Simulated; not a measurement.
# Screened interactions in MnO2 (1T sheet), part 2 of 3

Wanted: the parameters of a Hubbard-Kanamori model for MnO2 (1T sheet).

Non-magnetic PBEsol, then constrained RPA, plane waves, PAW.

So far. Step 3 (Constrained RPA: Mn t2g, bands v2 to c1, 6×6×1 mesh …): On the Mn t2g shell, screening brings the on-site interaction from 17.3 eV down to U = 4.04 eV.

**4. Constrained RPA: Mn d, bands v2 to c3, 6×6×1 mesh, medium accuracy**

Level of this step: constrained RPA on PBEsol, plane waves, PAW.

input.yaml reads:

```yaml
crystal:
  lattice:
    - [0.0, 1.93377724, 1.93377724]
    - [1.93377724, -1.93377724, 0.0]
    - [16.48760825, 16.48760825, -16.48760825]
  atoms:
    - { symbol: Mn, position: [0.0, 0.0, 0.3217853089] }
    - { symbol: O, position: [0.3333333333, 0.6666666667, 0.3567021927] }
    - { symbol: O, position: [0.6666666667, 0.3333333333, 0.2868684252] }
  periodic: [true, true, false]
kpoints:
  mp_grid: { grid: [9, 9, 1] }
hamiltonian:
  xc: pbesol
scf:
  occupations: { method: gaussian, width: 0.08 }
  n_extra_bands: 19
  max_iter: 150
  lower_state_search: "off"
output:
  crpa:
    kmesh: [6, 6, 1]
    target_bands: [v2, c3]
    projections: [{ species: Mn, l: d, shell: 3 }]
  local_orbitals:
    kmesh: [12, 12, 1]
    orbitals: [{ species: Mn, l: d, shell: 3 }]
    window: { bands: [v2, c3] }
    seedname: lo
```

Command:

```
dft run input.yaml --threads 8 --pin off --max-ram 14745MiB --backend cpu --events-out ev --progress --plain --runs-dir out
```

Numbers of over 12 decimals in the logs are rounded to 6 here.

Output:

```text
[...]
Crystal: 3 atoms, lattice volume = 184.966 Å³
Basis set: ecut = 420 eV, 3641 PW (Γ)
Bands: 33, of which v1, the nominal top of the filled ones, is band 14 counted from 1 (13 counted from 0)
Symmetry: 12 space group operations
[...]
k-points: 12 of 81
[...]
SCF iter   1: F=—  HF=-4989.389729 eV  |F-HF|=—  |Δ(HF+E_count)|=         —  Δρ=7.93e-3  dr2=8.89e-2  ethr=1.77e-3  ⟨swp⟩=10.2  Hψ=2831  notcnv=0  defer=99
[...]
SCF iter   7: F=-4989.372558 eV  HF=-4989.372558 eV  |F-HF|=1.51e-7  |Δ(HF+E_count)|=   1.21e-5  Δρ=8.87e-6  dr2=9.12e-8  ethr=3.70e-10  ⟨swp⟩=20.3  Hψ=4088  notcnv=0
SCF 1 converged in 7 iterations: F = -4989.372558 eV  dr2 = 9.12e-8
[...]
cRPA screening: q 1/36
cRPA screening: q 2/36
cRPA screening: q 8/36 (q-point 3)
cRPA screening: q 14/36 (q-point 4)
cRPA screening: q 17/36 (q-point 8)
cRPA screening: q 23/36 (q-point 9)
cRPA screening: q 35/36 (q-point 15)
SCF converged after 7 iterations
Free energy (F): -4989.372558 eV
[...]
Internal energy: -4989.357251 eV  (E = F + TS)
E sigma→0 (E₀):  -4989.364905 eV
Entropy (-TS):   -0.015307 eV (-5.102 meV/atom)
Fermi energy:    -7.003579 eV
[...]
--- Band table (eV; the first three rows and the last of 12) ---
  k-point 0: bands = [... 10 lower, -8.8868, -8.8868, -8.0733, -8.0733, -6.3047, -3.6693, -3.6693, -0.5306, ... 15 higher]
  k-point 1: bands = [... 10 lower, -9.4585, -9.3341, -7.7259, -7.5434, -6.2845, -4.0341, -3.7469, -0.1530, ... 15 higher]
  k-point 2: bands = [... 10 lower, -10.1053, -9.0262, -7.5603, -7.0478, -6.3136, -4.5227, -3.8529, 0.8722, ... 15 higher]
  k-point 11: bands = [... 10 lower, -11.0113, -10.6854, -7.5602, -6.6452, -6.6452, -4.1428, -4.1428, 6.9968, ... 15 higher]
  the weakly bound empty levels are not read free of the cell's end (no_gap_told)
[...]
χ-basis size per q: N_G = 646..709
[...]
Site 0, 3D, 5 of 5 d orbitals (Wannier functions 1, 2, 3, 4, 5; wannier90's mr 1, 2, 3, 4, 5):
      screened: U = 4.5142 eV, U' = 3.6518 eV, J = 0.4080 eV
      screened d-shell averages: U_bar = F0 = 3.8243 eV, J_bar = 0.5805 eV
      screened, to within: U = 1.3e-2 eV, U' = 1.3e-2 eV, J = 7.1e-4 eV
      screened d-shell averages, to within: U_bar = 1.1e-2 eV, J_bar = 1.1e-3 eV
      bare: V = 17.3749 eV, V' = 16.1369 eV, J = 0.5478 eV
      bare d-shell averages: V_bar = F0 = 16.3845 eV, J_bar = 0.7954 eV
[...]
```

It took 39 s on 8 threads of Arm Neoverse V2, shared host; peak memory 2 GiB.

This step gave:

* U: 4.514 eV
* U prime (inter-orbital): 3.652 eV
* J: 0.4080 eV
* bare V: 17.37 eV
* bare J: 0.5478 eV
* stated bound on U: 0.01210 eV
* U over bare V: 0.2598
* electrons in the window: 3.000
* head of the constrained inverse dielectric matrix: 0.6976
* least eigenvalue of the projection's overlap: 0.4749
* target functions: 5
* bands in the sums: 34
* r.m.s. miss of the model bands: 0.002705 eV
* width of the target bands: 4.404 eV
* weight of the projected orbitals in the window: 0.6909

On the Mn d shell, screening brings the on-site interaction from 17.4 eV down to U = 4.51 eV.

Kanamori averages over each shell's functions. Crpa shells, by row:

```tsv
site	element	shell	orbitals	U (eV)	U' (eV)	J (eV)	bare V (eV)	bare V' (eV)	bare J (eV)	bound on U (eV)
1	Mn	3D	5	4.514	3.652	0.408	17.37	16.14	0.5478	0.0121
```

Density-density elements U_iijj, eV. U matrix, by row:

```tsv
orbital	Mn1 dz2	Mn1 dxz	Mn1 dyz	Mn1 dx2-y2	Mn1 dxy
Mn1 dz2	4.345	3.784	3.784	3.414	3.468
Mn1 dxz	3.784	4.627	3.677	3.573	3.677
Mn1 dyz	3.784	3.677	4.627	3.573	3.677
Mn1 dx2-y2	3.414	3.573	3.573	4.345	3.889
Mn1 dxy	3.468	3.677	3.677	3.889	4.627
```

Exchange elements U_ijji, eV. J matrix, by row:

```tsv
orbital	Mn1 dz2	Mn1 dxz	Mn1 dyz	Mn1 dx2-y2	Mn1 dxy
Mn1 dz2	-	0.327	0.327	0.466	0.46
Mn1 dxz	0.327	-	0.462	0.416	0.462
Mn1 dyz	0.327	0.462	-	0.416	0.462
Mn1 dx2-y2	0.466	0.416	0.416	-	0.283
Mn1 dxy	0.46	0.462	0.462	0.283	-
```

Projected local orbitals of the target window. The electronic bands at the labelled points (eV, zero at the Fermi level; # counts the bands kept):

```tsv
point	#1	#2	#3	#4	#5
Γ	-1.07	-1.07	0.70	3.33	3.33
halfway	-0.55	0.01	0.66	2.46	3.15
M	-0.78	-0.20	0.35	3.10	3.33
halfway	-0.52	0.01	0.37	2.98	3.04
K	-0.56	0.36	0.36	2.86	2.86
halfway	-0.36	0.15	0.53	2.67	2.80
Γ	-1.07	-1.07	0.70	3.33	3.33
```

The same for Kohn-Sham, solved directly:

```tsv
point	#1	#2	#3	#4	#5
Γ	-1.07	-1.07	0.70	3.33	3.33
M	-0.78	-0.20	0.35	3.10	3.33
K	-0.56	0.36	0.36	2.86	2.86
Γ	-1.07	-1.07	0.70	3.33	3.33
```

The first set of electronic bands as a text plot (rows in eV, shown from -1.1 to 2.8 only):

```
    2.7 |     **      **                   ***********   **
    2.6 |       **  **                                ***
    2.4 |         **
    2.2 |
    2.1 |
    1.9 |
    1.8 |
    1.6 |
    1.4 |
    1.3 |
    1.1 |
    0.9 |
    0.8 |   ******                                       *******
    0.6 |***      ****                                ***       *
    0.5 |             ****          *****  ****     **
    0.3 |                 **********  *******  *****
    0.1 |                           **       *****  **
    0.0 |         ********        **                  ***
   -0.2 |       **        ********             ***       **
   -0.3 |     **                             **   *******
   -0.5 |       ******            ***********            ****
   -0.7 |   ****      ******   ***                         **
   -0.8 |   **              ***                              ***
   -1.0 |***                                                    *
         Γ                   M           K                      Γ
```

Onsite levels, by row:

```tsv
orbital	level less Fermi level (eV)
Mn1 dz2	2.807
Mn1 dxz	0.0667
Mn1 dyz	0.0667
Mn1 dx2-y2	2.807
Mn1 dxy	0.0667
```

Largest distinct elements between sites. Hoppings, by row:

```tsv
from	to	cell	distance (Å)	t (eV)
Mn1 dxy	Mn1 dz2	0 1 0	2.735	0.3536
Mn1 dx2-y2	Mn1 dxz	-1 -1 0	2.735	0.3062
Mn1 dxz	Mn1 dz2	1 1 0	2.735	0.1768
Mn1 dyz	Mn1 dxy	-1 -1 0	2.735	-0.1415
Mn1 dx2-y2	Mn1 dx2-y2	0 -2 0	5.47	0.1001
Mn1 dxz	Mn1 dxz	1 1 0	2.735	-0.0974
Mn1 dz2	Mn1 dx2-y2	2 2 0	5.47	-0.0672
Mn1 dxy	Mn1 dxy	0 2 0	5.47	-0.0619
Mn1 dxy	Mn1 dz2	2 1 0	4.737	0.0616
Mn1 dz2	Mn1 dz2	2 2 0	5.47	0.0614
Mn1 dz2	Mn1 dz2	0 2 0	5.47	-0.055
Mn1 dz2	Mn1 dz2	0 1 0	2.735	-0.054
```

**5. Constrained RPA: Mn t2g + anion p, bands v8 to c1, 6×6×1 mesh, medium accuracy**

input.yaml, the sections that differ from step 4:

```yaml
output:
  crpa:
    kmesh: [6, 6, 1]
    target_bands: [v8, c1]
    projections:
      - { species: Mn, l: d, shell: 3, orbitals: [dxz, dyz, dxy] }
      - { species: O, l: p, shell: 2 }
  local_orbitals:
    kmesh: [12, 12, 1]
    orbitals:
      - { species: Mn, l: d, shell: 3, orbitals: [dxz, dyz, dxy] }
      - { species: O, l: p, shell: 2 }
    window: { bands: [v8, c1] }
    seedname: lo
# crystal, kpoints, hamiltonian, scf: as in step 4
```

Output:

```text
[...]
Crystal: 3 atoms, lattice volume = 184.966 Å³
Basis set: ecut = 420 eV, 3641 PW (Γ)
Bands: 33, of which v1, the nominal top of the filled ones, is band 14 counted from 1 (13 counted from 0)
Symmetry: 12 space group operations
[...]
k-points: 12 of 81
[...]
SCF iter   1: F=—  HF=-4989.389729 eV  |F-HF|=—  |Δ(HF+E_count)|=         —  Δρ=7.93e-3  dr2=8.89e-2  ethr=1.77e-3  ⟨swp⟩=10.2  Hψ=2831  notcnv=0  defer=99
[...]
SCF iter   7: F=-4989.372558 eV  HF=-4989.372558 eV  |F-HF|=1.51e-7  |Δ(HF+E_count)|=   1.21e-5  Δρ=8.87e-6  dr2=9.12e-8  ethr=3.70e-10  ⟨swp⟩=20.3  Hψ=4088  notcnv=0
SCF 1 converged in 7 iterations: F = -4989.372558 eV  dr2 = 9.12e-8
[...]
cRPA screening: q 1/36
cRPA screening: q 2/36
cRPA screening: q 6/36 (q-point 3)
cRPA screening: q 10/36 (q-point 4)
cRPA screening: q 12/36 (q-point 8)
cRPA screening: q 14/36 (q-point 9)
cRPA screening: q 18/36 (q-point 10)
cRPA screening: q 22/36 (q-point 11)
cRPA screening: q 26/36 (q-point 12)
cRPA screening: q 28/36 (q-point 15)
cRPA screening: q 30/36 (q-point 16)
cRPA screening: q 34/36 (q-point 17)
cRPA screening: q 36/36 (q-point 22)
SCF converged after 7 iterations
Free energy (F): -4989.372558 eV
[...]
Internal energy: -4989.357251 eV  (E = F + TS)
E sigma→0 (E₀):  -4989.364905 eV
Entropy (-TS):   -0.015307 eV (-5.102 meV/atom)
Fermi energy:    -7.003579 eV
[...]
--- Band table (eV; the first three rows and the last of 12) ---
  k-point 0: bands = [... 10 lower, -8.8868, -8.8868, -8.0733, -8.0733, -6.3047, -3.6693, -3.6693, -0.5306, ... 15 higher]
  k-point 1: bands = [... 10 lower, -9.4585, -9.3341, -7.7259, -7.5434, -6.2845, -4.0341, -3.7469, -0.1530, ... 15 higher]
  k-point 2: bands = [... 10 lower, -10.1053, -9.0262, -7.5603, -7.0478, -6.3136, -4.5227, -3.8529, 0.8722, ... 15 higher]
  k-point 11: bands = [... 10 lower, -11.0113, -10.6854, -7.5602, -6.6452, -6.6452, -4.1428, -4.1428, 6.9968, ... 15 higher]
  the weakly bound empty levels are not read free of the cell's end (no_gap_told)
[...]
χ-basis size per q: N_G = 646..709
[...]
Each shell's averages of U are screened by what lies outside the whole window alone: parameters of one model of all the shells.
    Site 0, 3D, 3 of 5 d orbitals (Wannier functions 1, 2, 3; wannier90's mr 2, 3, 5):
      screened: U = 6.2773 eV, U' = 4.9495 eV, J = 0.6570 eV
      screened, to within: U = 1.1e-2 eV, U' = 1.1e-2 eV, J = 9.4e-4 eV
      bare: V = 22.2996 eV, V' = 20.6129 eV, J = 0.8420 eV
    Site 1, 2P, 3 of 3 p orbitals (Wannier functions 4, 5, 6; wannier90's mr 1, 2, 3):
      screened: U = 6.3035 eV, U' = 4.9293 eV, J = 0.6213 eV
      screened, to within: U = 9.4e-3 eV, U' = 9.4e-3 eV, J = 8.9e-4 eV
      bare: V = 18.1312 eV, V' = 16.1363 eV, J = 0.8602 eV
    Site 2, 2P, 3 of 3 p orbitals (Wannier functions 7, 8, 9; wannier90's mr 1, 2, 3):
      screened: U = 6.3035 eV, U' = 4.9293 eV, J = 0.6213 eV
      screened, to within: U = 9.4e-3 eV, U' = 9.4e-3 eV, J = 8.9e-4 eV
      bare: V = 18.1312 eV, V' = 16.1363 eV, J = 0.8602 eV
[...]
```

The job ended after 1.9 min (8 threads; peak memory 2.1 GiB; 14 min of CPU time).

Numbers from this step:

- U: 6.277 eV
- U prime (inter-orbital): 4.950 eV
- J: 0.6570 eV
- bare V: 22.30 eV
- bare J: 0.8420 eV
- stated bound on U: 0.01058 eV
- U over bare V: 0.2815
- electrons in the window: 15
- head of the constrained inverse dielectric matrix: 0.7206
- least eigenvalue of the projection's overlap: 0.4555
- target functions: 9
- bands in the sums: 30
- r.m.s. miss of the model bands: 8.71e-5 eV
- width of the target bands: 8.221 eV
- weight of the projected orbitals in the window: 0.9712

On the Mn t2g shell, screening brings the on-site interaction from 22.3 eV down to U = 6.28 eV.

Kanamori averages over each shell's functions. Crpa shells, by row:

```tsv
site	element	shell	orbitals	U (eV)	U' (eV)	J (eV)	bare V (eV)	bare V' (eV)	bare J (eV)	bound on U (eV)
1	Mn	3D	3	6.277	4.95	0.657	22.3	20.61	0.842	0.01058
2	O	2P	3	6.303	4.929	0.6213	18.13	16.14	0.8602	0.009343
3	O	2P	3	6.303	4.929	0.6213	18.13	16.14	0.8602	0.009343
```

Density-density elements U_iijj, eV. U matrix, by row:

```tsv
orbital	Mn1 dxz	Mn1 dyz	Mn1 dxy	O2 pz	O2 px	O2 py	O3 pz	O3 px	O3 py
Mn1 dxz	6.277	4.95	4.95	2.781	3.35	2.738	3.35	2.781	2.738
Mn1 dyz	4.95	6.277	4.95	2.608	3.075	2.608	3.35	2.738	2.781
Mn1 dxy	4.95	4.95	6.277	2.738	3.35	2.781	3.075	2.608	2.608
O2 pz	2.781	2.608	2.738	6.303	4.929	4.929	2.482	2.58	2.354
O2 px	3.35	3.075	3.35	4.929	6.303	4.929	2.58	2.482	2.354
O2 py	2.738	2.608	2.781	4.929	4.929	6.303	2.354	2.354	2.224
O3 pz	3.35	3.35	3.075	2.482	2.58	2.354	6.303	4.929	4.929
O3 px	2.781	2.738	2.608	2.58	2.482	2.354	4.929	6.303	4.929
O3 py	2.738	2.781	2.608	2.354	2.354	2.224	4.929	4.929	6.303
```

Exchange elements U_ijji, eV. J matrix, by row:

```tsv
orbital	Mn1 dxz	Mn1 dyz	Mn1 dxy	O2 pz	O2 px	O2 py	O3 pz	O3 px	O3 py
Mn1 dxz	-	0.657	0.657	0.034	0.122	0.007	0.122	0.034	0.007
Mn1 dyz	0.657	-	0.657	0.005	0.113	0.005	0.122	0.007	0.034
Mn1 dxy	0.657	0.657	-	0.007	0.122	0.034	0.113	0.005	0.005
O2 pz	0.034	0.005	0.007	-	0.621	0.621	0.007	0.028	0.003
O2 px	0.122	0.113	0.122	0.621	-	0.621	0.028	0.007	0.003
O2 py	0.007	0.005	0.034	0.621	0.621	-	0.003	0.003	0.001
O3 pz	0.122	0.122	0.113	0.007	0.028	0.003	-	0.621	0.621
O3 px	0.034	0.007	0.005	0.028	0.007	0.003	0.621	-	0.621
O3 py	0.007	0.034	0.005	0.003	0.003	0.001	0.621	0.621	-
```

Projected local orbitals of the target window. Electronic bands along the path, in eV, zero at the Fermi level; # counts the bands kept:

```tsv
point	#5	#6	#7	#8	#9
Γ	-1.88	-1.88	-1.07	-1.07	0.70
halfway	-3.21	-2.06	-0.55	0.01	0.66
M	-3.22	-2.94	-0.78	-0.20	0.35
halfway	-4.03	-3.14	-0.52	0.01	0.37
K	-4.01	-3.68	-0.56	0.36	0.36
halfway	-3.96	-2.10	-0.36	0.15	0.53
Γ	-1.88	-1.88	-1.07	-1.07	0.70
```

The same for Kohn-Sham, solved directly:

```tsv
point	#5	#6	#7	#8	#9
Γ	-1.88	-1.88	-1.07	-1.07	0.70
M	-3.22	-2.94	-0.78	-0.20	0.35
K	-4.01	-3.68	-0.56	0.36	0.36
Γ	-1.88	-1.88	-1.07	-1.07	0.70
```

The first set of electronic bands as a text plot (rows in eV):

```
    0.6 |*****************          *****  *******  *************
    0.2 |                 ****************************
   -0.1 |       ********************           ***    *****
   -0.5 |   ************        ***************   ***********
   -0.8 | ****          ********                           *****
   -1.2 |*                                                      *
   -1.5 |
   -1.8 |*                                            ***       *
   -2.2 | **  ********                              **   *******
   -2.5 |*****        **                          **       ******
   -2.9 |   ******      **********             ***         **
   -3.2 |         *************   ****       **          **
   -3.6 |     **               ***    *******         *****
   -3.9 |                         **  *******       **
   -4.2 |       **                  ****   *********  ***
   -4.6 |         **  ***************          *******
   -4.9 |           **         ***  **       *******
   -5.3 |           ***********       ***  **       **
   -5.6 |     ******************         **         *******
   -6.0 |*****  **              ****              **     ********
   -6.3 |   ******                  *************************
   -6.6 |***      ****               ***   ****              ****
   -7.0 |             **           **
   -7.3 |               ***********
         Γ                   M           K                      Γ
```

[end of part 2 of 3]

[Paths, hosts, dates, memory and timing lines, banners, echoed tables and standing remarks are left out of the program output.]

[Logs are printed without paths, hosts, clocks, repeated set-up lines and the standing remarks that a program may print on its own settings, such as how far it seeks lower states.]

[Runs of the session that timed out or met a known fault of the program may be left out.]

[Hosts, paths, dates, database ids (printed as entryN), source tags and the programs' standing remarks are cut or masked in the printed files.]
